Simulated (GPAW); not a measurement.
Entries from a set of simulations; values are calculated unless marked as measured.

```cif
data_ga2ses
_symmetry_space_group_name_H-M 'P 1'
_symmetry_Int_Tables_number 1
_cell_length_a 3.7332
_cell_length_b 3.7332
_cell_length_c 18.7485
_cell_angle_alpha 90.000
_cell_angle_beta 90.000
_cell_angle_gamma 120.000
_cell_volume 226.28
loop_
_atom_site_label
_atom_site_type_symbol
_atom_site_fract_x
_atom_site_fract_y
_atom_site_fract_z
_atom_site_occupancy
Se1 Se 0.33333 0.66667 0.37336 1
Ga2 Ga 0.00000 0.00000 0.43841 1
Ga3 Ga 0.00000 0.00000 0.57049 1
S4 S 0.33333 0.66667 0.62664 1
_calc_subject 'Work function of Ga2SSe monolayer at several levels'
_calc_method 'GPAW, PAW setups; slab in vacuum (and 2 further levels or steps)'
_calc_program 'GPAW 26.7.0'
_calc_settings_of_one_run 'mode pw, cutoff 400 eV, PBE, k mesh (9, 9), fermi-dirac smearing, smearing width 0.05 eV, nbands 200, dipole on, probe 4.8 Å, vac 7 Å'
_calc_cost '10 runs, 12 min in all on 1 thread of Arm Neoverse V1, shared host (the runs of this entry)'
_calc_notes 'The levels nearest the Fermi level on the mesh lie 2.02 eV apart, so the slab is gapped there: the smearing puts the Fermi level inside the gap, and from either face the ionisation energy is the work function plus 1.1 eV. Both are Kohn-Sham levels on the mesh, and semilocal gaps are too small, so the affinity tends to come out too large and the ionisation energy too small. Work functions of a gapped slab move with the place of the Fermi level in the gap; over the runs without a planted fault the highest filled level on the mesh lies 6.04 (lcao) to 6.60 eV (vdW-DF2) under the upper vacuum level. The relaxation of atoms and cell ran in a fully periodic cell without the dipole layer, so the atoms of this polar layer felt a small spurious field. The layer’s cell and atoms come from the relaxation; spin-orbit coupling and temperature are left out.'
_calc_work_function_upper_and_lower_face_fermi_level_placed_in_the_gap_by_the_smearing '5.128 and 4.847 eV'
_calc_ionisation_energy_from_the_upper_face_highest_filled_level_on_the_mesh '6.20 eV'
_calc_electron_affinity_from_the_upper_face_lowest_empty_kohn_sham_level_on_the_mesh '4.18 eV'
_calc_dipole_along_the_normal '-0.0189 e Å'
```

[Logs are printed without paths, hosts, clocks, repeated set-up lines and the standing remarks that a program may print on its own settings, such as how far it seeks lower states.]

[Hosts, paths, dates, database ids (printed as entryN), source tags and the programs' standing remarks are cut or masked in the printed files.]
